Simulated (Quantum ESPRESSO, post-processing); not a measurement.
# 1T-TaSe2, 1 layer: k-mesh convergence, part 3 of 3

Wanted: the cheapest sound input for 1T-TaSe2, 1 layer, from a series that sets result against time.

Quantum ESPRESSO 7.5; plane-wave DFT, PBE, SSSP efficiency pseudopotentials.

So far. Step 4 (SCF with pw.x: 11×11×1 points): Counted from each run's own zero (the Fermi level), the vacuum level differs from the first run's by +7 meV. Step 5 (Self-consistent run: 8×8×1 points): Counted from each run's own zero (the Fermi level), the vacuum level differs from the first run's by +2 meV.

### 6. Ground state: 6×6×1 points

c4.in

```
&control
  prefix = 'c4'
  outdir = './out'
  pseudo_dir = './pseudo'
  calculation = 'scf'
  tprnfor = .true.
/
&system
  ibrav = 0
  nat = 3
  ntyp = 2
  ecutwfc = 45
  ecutrho = 360
  occupations = 'smearing'
  smearing = 'fd'
  degauss = 0.004
  assume_isolated = 'esm'
  esm_bc = 'bc1'
  nspin = 2
  starting_magnetization(2) = 0.17
/
&electrons
  conv_thr = 1e-07
  mixing_beta = 0.4
  electron_maxstep = 120
  mixing_mode = 'local-TF'
/
ATOMIC_SPECIES
  Se  78.9710  Se_pbe_v1.uspp.F.UPF
  Ta  180.9479  Ta_pbe_v1.uspp.F.UPF
CELL_PARAMETERS angstrom
  3.47000000000000 0.00000000000000 0.00000000000000
  -1.73500000000000 3.00510815113200 0.00000000000000
  0.00000000000000 0.00000000000000 20.76768717738969
ATOMIC_POSITIONS crystal
  Se  0.666666666667 0.333333333333 -0.090710321886
  Ta  0.000000000000 0.000000000000 0.000000000000
  Se  0.333333333333 0.666666666667 0.090710321886
K_POINTS automatic
  6 6 1 0 0 0
```

Run with:

```sh
> OMP_NUM_THREADS=1 mpirun -n 4 pw.x -nk 2 -in c4.in > c4.out
```

Log:

```text
[banner, memory and clock lines left out]
Program PWSCF v.7.5 starts
[...]
Message from routine setup:
[...]
number of electrons       =        25.00
     number of Kohn-Sham states=           17
     kinetic-energy cutoff     =      45.0000  Ry
     charge density cutoff     =     360.0000  Ry
[...]
number of k points=     7  Fermi-Dirac smearing, width (Ry)=  0.0040
[...]
Dense  grid:   168669 G-vectors     FFT dimensions: (  40,  40, 240)
[...]
negative rho (up, down):  5.611E-02 3.975E-02
     Starting wfcs are   21 randomized atomic wfcs
[...]
negative rho (up, down):  5.316E-02 4.309E-02
[...]
estimated scf accuracy    <       0.15146729 Ry
     total magnetization       =     0.58 Bohr mag/cell
     absolute magnetization    =     0.75 Bohr mag/cell
[...]
negative rho (up, down):  5.038E-02 4.709E-02
[...]
estimated scf accuracy    <       0.04596085 Ry
     total magnetization       =     0.58 Bohr mag/cell
     absolute magnetization    =     0.71 Bohr mag/cell
[...]
negative rho (up, down):  5.043E-02 4.642E-02
[...]
estimated scf accuracy    <       0.01829388 Ry
     total magnetization       =     0.39 Bohr mag/cell
     absolute magnetization    =     0.49 Bohr mag/cell
[...]
negative rho (up, down):  4.908E-02 4.977E-02
[...]
estimated scf accuracy    <       0.03940176 Ry
     total magnetization       =     0.45 Bohr mag/cell
     absolute magnetization    =     0.58 Bohr mag/cell
[...]
negative rho (up, down):  4.941E-02 5.029E-02
[...]
estimated scf accuracy    <       0.02824630 Ry
     total magnetization       =     0.19 Bohr mag/cell
     absolute magnetization    =     0.27 Bohr mag/cell
[...]
negative rho (up, down):  4.967E-02 5.016E-02
[...]
estimated scf accuracy    <       0.01048117 Ry
     total magnetization       =     0.10 Bohr mag/cell
     absolute magnetization    =     0.16 Bohr mag/cell
[...]
negative rho (up, down):  5.027E-02 4.975E-02
[...]
estimated scf accuracy    <       0.00819922 Ry
     total magnetization       =     0.09 Bohr mag/cell
     absolute magnetization    =     0.14 Bohr mag/cell
[...]
negative rho (up, down):  5.062E-02 5.010E-02
[...]
estimated scf accuracy    <       0.00358275 Ry
     total magnetization       =     0.07 Bohr mag/cell
     absolute magnetization    =     0.13 Bohr mag/cell
[...]
negative rho (up, down):  5.017E-02 5.020E-02
[...]
estimated scf accuracy    <       0.00212177 Ry
     total magnetization       =    -0.01 Bohr mag/cell
     absolute magnetization    =     0.02 Bohr mag/cell
[...]
negative rho (up, down):  5.016E-02 5.029E-02
[...]
estimated scf accuracy    <       0.00052252 Ry
     total magnetization       =     0.05 Bohr mag/cell
     absolute magnetization    =     0.06 Bohr mag/cell
[...]
negative rho (up, down):  5.008E-02 5.033E-02
[...]
estimated scf accuracy    <       0.00022224 Ry
     total magnetization       =     0.07 Bohr mag/cell
     absolute magnetization    =     0.09 Bohr mag/cell
[...]
negative rho (up, down):  5.008E-02 5.035E-02
[...]
estimated scf accuracy    <       0.00020445 Ry
     total magnetization       =     0.06 Bohr mag/cell
     absolute magnetization    =     0.07 Bohr mag/cell
[...]
negative rho (up, down):  5.016E-02 5.034E-02
[...]
estimated scf accuracy    <       0.00025883 Ry
     total magnetization       =     0.04 Bohr mag/cell
     absolute magnetization    =     0.04 Bohr mag/cell
[...]
negative rho (up, down):  5.020E-02 5.021E-02
[...]
estimated scf accuracy    <       0.00018194 Ry
     total magnetization       =     0.02 Bohr mag/cell
     absolute magnetization    =     0.02 Bohr mag/cell
[...]
negative rho (up, down):  5.020E-02 5.021E-02
[...]
estimated scf accuracy    <       0.00000889 Ry
     total magnetization       =    -0.01 Bohr mag/cell
     absolute magnetization    =     0.01 Bohr mag/cell
[...]
negative rho (up, down):  5.020E-02 5.021E-02
[...]
estimated scf accuracy    <       0.00000403 Ry
     total magnetization       =    -0.00 Bohr mag/cell
     absolute magnetization    =     0.00 Bohr mag/cell
[...]
negative rho (up, down):  5.021E-02 5.021E-02
[...]
estimated scf accuracy    <       0.00000300 Ry
     total magnetization       =    -0.00 Bohr mag/cell
     absolute magnetization    =     0.00 Bohr mag/cell
[...]
negative rho (up, down):  5.025E-02 5.023E-02
[...]
estimated scf accuracy    <       0.00000304 Ry
     total magnetization       =    -0.00 Bohr mag/cell
     absolute magnetization    =     0.00 Bohr mag/cell
[...]
negative rho (up, down):  5.025E-02 5.024E-02
[...]
estimated scf accuracy    <       0.00000026 Ry
     total magnetization       =    -0.00 Bohr mag/cell
     absolute magnetization    =     0.00 Bohr mag/cell
[...]
negative rho (up, down):  5.025E-02 5.024E-02
[...]
estimated scf accuracy    <       0.00000094 Ry
     total magnetization       =    -0.00 Bohr mag/cell
     absolute magnetization    =     0.00 Bohr mag/cell
[...]
negative rho (up, down):  5.024E-02 5.024E-02
[...]
estimated scf accuracy    <       0.00000038 Ry
     total magnetization       =    -0.00 Bohr mag/cell
     absolute magnetization    =     0.00 Bohr mag/cell
[...]
negative rho (up, down):  5.024E-02 5.024E-02
[...]
estimated scf accuracy    <       0.00000014 Ry
     total magnetization       =    -0.00 Bohr mag/cell
     absolute magnetization    =     0.00 Bohr mag/cell
[...]
negative rho (up, down):  5.024E-02 5.024E-02
[...]
the Fermi energy is    -4.7513 ev
!    total energy              =    -229.22077238 Ry
     estimated scf accuracy    <       0.00000003 Ry
     smearing contrib. (-TS)   =      -0.00191672 Ry
     internal energy E=F+TS    =    -229.21885566 Ry
[...]
one-electron contribution =     615.33624449 Ry
     hartree contribution      =    -311.78096784 Ry
     xc contribution           =    -101.37214544 Ry
     ewald contribution        =    -431.40198687 Ry
     total magnetization       =    -0.00 Bohr mag/cell
     absolute magnetization    =     0.00 Bohr mag/cell
     convergence has been achieved in  23 iterations
     negative rho (up, down):  5.024E-02 5.024E-02
[...]
Total force =     0.121049     Total SCF correction =     0.000376
[...]
```

The job ended after 55 s (4 MPI ranks of Arm Neoverse V2, shared host; peak memory 1.2 GiB).

This step gave:

* energy at zero smearing: -3118.6944 eV
* Fermi energy: -4.751 eV
* vacuum line at the lower end of the cell, over the Fermi level: 4.751 eV
* vacuum line at the upper end of the cell, over the Fermi level: 4.751 eV

The program's own clock; routines nest. Time by routine:

```csv
routine,wall time (s),calls
PWSCF,54.2,1
electrons,52.18,1
c_bands,18.2,24
sum_band,17.7,24
cegterg,16.1,168
h_psi,13.03,891
fftw,11.92,20012
vloc_psi,11.25,891
newd,9.35,24
mix_rho,4.16,24
v_of_rho,3.07,24
ffts,2.29,2772
fft,1.39,615
calbec,1.19,1087
```

Counted from each run's own zero (the Fermi level), the vacuum level differs from the first run's by -110 meV.

### 7. Self-consistent run: 4×4×1 points

c5.in, as its differences from the input of step 6:

```diff
@@ -1,3 +1,3 @@
 &control
-  prefix = 'c4'
+  prefix = 'c5'
   outdir = './out'
@@ -39,2 +39,2 @@
 K_POINTS automatic
-  6 6 1 0 0 0
+  4 4 1 0 0 0
```

Run with:

```sh
> OMP_NUM_THREADS=1 mpirun -n 4 pw.x -nk 1 -in c5.in > c5.out
```

Log:

```text
[banner, memory and clock lines left out]
Program PWSCF v.7.5 starts
[...]
Message from routine setup:
[...]
number of electrons       =        25.00
     number of Kohn-Sham states=           17
     kinetic-energy cutoff     =      45.0000  Ry
     charge density cutoff     =     360.0000  Ry
[...]
number of k points=     4  Fermi-Dirac smearing, width (Ry)=  0.0040
[...]
Dense  grid:   168669 G-vectors     FFT dimensions: (  40,  40, 240)
[...]
negative rho (up, down):  5.611E-02 3.975E-02
     Starting wfcs are   21 randomized atomic wfcs
[...]
negative rho (up, down):  5.316E-02 4.305E-02
[...]
estimated scf accuracy    <       0.16855522 Ry
     total magnetization       =     0.20 Bohr mag/cell
     absolute magnetization    =     0.60 Bohr mag/cell
[...]
negative rho (up, down):  5.085E-02 4.649E-02
[...]
estimated scf accuracy    <       0.04023101 Ry
     total magnetization       =     0.02 Bohr mag/cell
     absolute magnetization    =     0.46 Bohr mag/cell
[...]
negative rho (up, down):  5.080E-02 4.665E-02
[...]
estimated scf accuracy    <       0.02129970 Ry
     total magnetization       =     0.00 Bohr mag/cell
     absolute magnetization    =     0.29 Bohr mag/cell
[...]
negative rho (up, down):  4.823E-02 4.771E-02
[...]
estimated scf accuracy    <       0.02319245 Ry
     total magnetization       =     0.00 Bohr mag/cell
     absolute magnetization    =     0.27 Bohr mag/cell
[...]
negative rho (up, down):  5.202E-02 4.961E-02
[...]
estimated scf accuracy    <       0.10215028 Ry
     total magnetization       =     0.00 Bohr mag/cell
     absolute magnetization    =     0.28 Bohr mag/cell
[...]
negative rho (up, down):  5.088E-02 4.963E-02
[...]
estimated scf accuracy    <       0.00679971 Ry
     total magnetization       =    -0.00 Bohr mag/cell
     absolute magnetization    =     0.07 Bohr mag/cell
[...]
negative rho (up, down):  5.014E-02 5.000E-02
[...]
estimated scf accuracy    <       0.00158866 Ry
     total magnetization       =     0.00 Bohr mag/cell
     absolute magnetization    =     0.04 Bohr mag/cell
[...]
negative rho (up, down):  4.968E-02 5.020E-02
[...]
estimated scf accuracy    <       0.00057267 Ry
     total magnetization       =     0.00 Bohr mag/cell
     absolute magnetization    =     0.03 Bohr mag/cell
[...]
negative rho (up, down):  4.995E-02 5.023E-02
[...]
estimated scf accuracy    <       0.00298471 Ry
     total magnetization       =     0.00 Bohr mag/cell
     absolute magnetization    =     0.04 Bohr mag/cell
[...]
negative rho (up, down):  5.047E-02 5.006E-02
[...]
estimated scf accuracy    <       0.00142891 Ry
     total magnetization       =    -0.00 Bohr mag/cell
     absolute magnetization    =     0.03 Bohr mag/cell
[...]
negative rho (up, down):  5.049E-02 5.008E-02
[...]
estimated scf accuracy    <       0.00021565 Ry
     total magnetization       =     0.00 Bohr mag/cell
     absolute magnetization    =     0.00 Bohr mag/cell
[...]
negative rho (up, down):  5.040E-02 5.043E-02
[...]
estimated scf accuracy    <       0.00036318 Ry
     total magnetization       =     0.00 Bohr mag/cell
     absolute magnetization    =     0.00 Bohr mag/cell
[...]
negative rho (up, down):  5.025E-02 5.037E-02
[...]
estimated scf accuracy    <       0.00003394 Ry
     total magnetization       =    -0.00 Bohr mag/cell
     absolute magnetization    =     0.01 Bohr mag/cell
[...]
negative rho (up, down):  5.021E-02 5.026E-02
[...]
estimated scf accuracy    <       0.00000413 Ry
     total magnetization       =    -0.00 Bohr mag/cell
     absolute magnetization    =     0.01 Bohr mag/cell
[...]
negative rho (up, down):  5.024E-02 5.022E-02
[...]
estimated scf accuracy    <       0.00000197 Ry
     total magnetization       =     0.00 Bohr mag/cell
     absolute magnetization    =     0.00 Bohr mag/cell
[...]
negative rho (up, down):  5.025E-02 5.022E-02
[...]
estimated scf accuracy    <       0.00000147 Ry
     total magnetization       =     0.00 Bohr mag/cell
     absolute magnetization    =     0.00 Bohr mag/cell
[...]
negative rho (up, down):  5.024E-02 5.023E-02
[...]
estimated scf accuracy    <       0.00000023 Ry
     total magnetization       =    -0.00 Bohr mag/cell
     absolute magnetization    =     0.00 Bohr mag/cell
[...]
negative rho (up, down):  5.024E-02 5.024E-02
[...]
the Fermi energy is    -4.7675 ev
!    total energy              =    -229.22799153 Ry
     estimated scf accuracy    <       0.00000009 Ry
     smearing contrib. (-TS)   =      -0.00002056 Ry
     internal energy E=F+TS    =    -229.22797097 Ry
[...]
one-electron contribution =     615.28036226 Ry
     hartree contribution      =    -311.73561854 Ry
     xc contribution           =    -101.37072782 Ry
     ewald contribution        =    -431.40198687 Ry
     total magnetization       =     0.00 Bohr mag/cell
     absolute magnetization    =     0.00 Bohr mag/cell
     convergence has been achieved in  18 iterations
     negative rho (up, down):  5.024E-02 5.024E-02
[...]
Total force =     0.120877     Total SCF correction =     0.000764
[...]
```

The job ended after 34 s (4 MPI ranks; peak memory 1.2 GiB; 2.2 min of CPU time).

Read from the output:

- free energy: -3118.8057 eV
- energy at zero smearing: -3118.8056 eV
- Fermi energy: -4.768 eV
- vacuum line at the lower end of the cell, over the Fermi level: 4.768 eV
- vacuum line at the upper end of the cell, over the Fermi level: 4.768 eV

The program's own clock; routines nest. Time by routine:

```
  routine  wall time (s)  calls
    PWSCF          32.96      1
electrons          31.37      1
 sum_band           13.2     19
  c_bands           8.33     19
  cegterg           7.94    152
     newd           7.22     19
    h_psi           6.33    944
     fftw           5.74  18554
 vloc_psi           5.43    944
  mix_rho           1.72     19
 v_of_rho           1.27     19
     ffts           0.94   2167
 init_run           0.82      1
   forces            0.6      1
```

Counted from each run's own zero (the Fermi level), the vacuum level differs from the first run's by -94 meV.

### 8. The series side by side

All levels:

```csv
level,vacuum level over the Fermi level (eV),its change from the first (meV),energy from the first (meV an atom),SCF iterations,wall time (s),peak memory (GiB),CPU time (s)
21×21×1 points,4.861,0,0,19,138.1,1.46,551.7
15×15×1 points,4.86,-1.6,-0.191,21,109.5,1.57,437.3
11×11×1 points,4.868,6.5,-0.1714,19,71.84,1.53,286.9
8×8×1 points,4.864,2.3,1.087,19,59.24,1.51,236.5
6×6×1 points,4.751,-110.2,1.395,23,54.75,1.21,218.6
4×4×1 points,4.768,-94,-35.65,18,33.52,1.23,133.7
```

### 9. Summary of results

| Quantity | Value |
| --- | --- |
| vacuum level over the Fermi level, 21×21×1 points | 4.861 eV |
| cheapest step of the main series that, with all steps before it, keeps the vacuum level within 20 meV of the first | 8×8×1 points: +2 meV, 3.9 min of CPU time against 9.2 min |
| setting with the largest shift of the level | 6×6×1 points: -110 meV |

**Reading.** The cheapest step of the main series that, with all steps before it, keeps the vacuum level within 20 meV of the first is 8×8×1 points: +2 meV, 3.9 min of CPU time against 9.2 min. Over the series the energy moves by up to 35.6 meV an atom and the vacuum level by up to 110 meV. The error doesn't fall steadily with the mesh, as is usual for a Fermi surface. The times come from a shared host and are rough. Peak memory is sampled during the run and can miss the peak. The geometry is as built, not relaxed.

[Logs are printed without paths, hosts, clocks, repeated set-up lines and the standing remarks that a program may print on its own settings, such as how far it seeks lower states.]

[Hosts, paths, dates, database ids (printed as entryN), source tags and the programs' standing remarks are cut or masked in the printed files.]

[Maps of the electrostatic potential energy from the unnamed code leave out the sawtooth potential of an applied field or a dipole correction, so their vacuum need not be flat; planar profiles and work functions include it.]
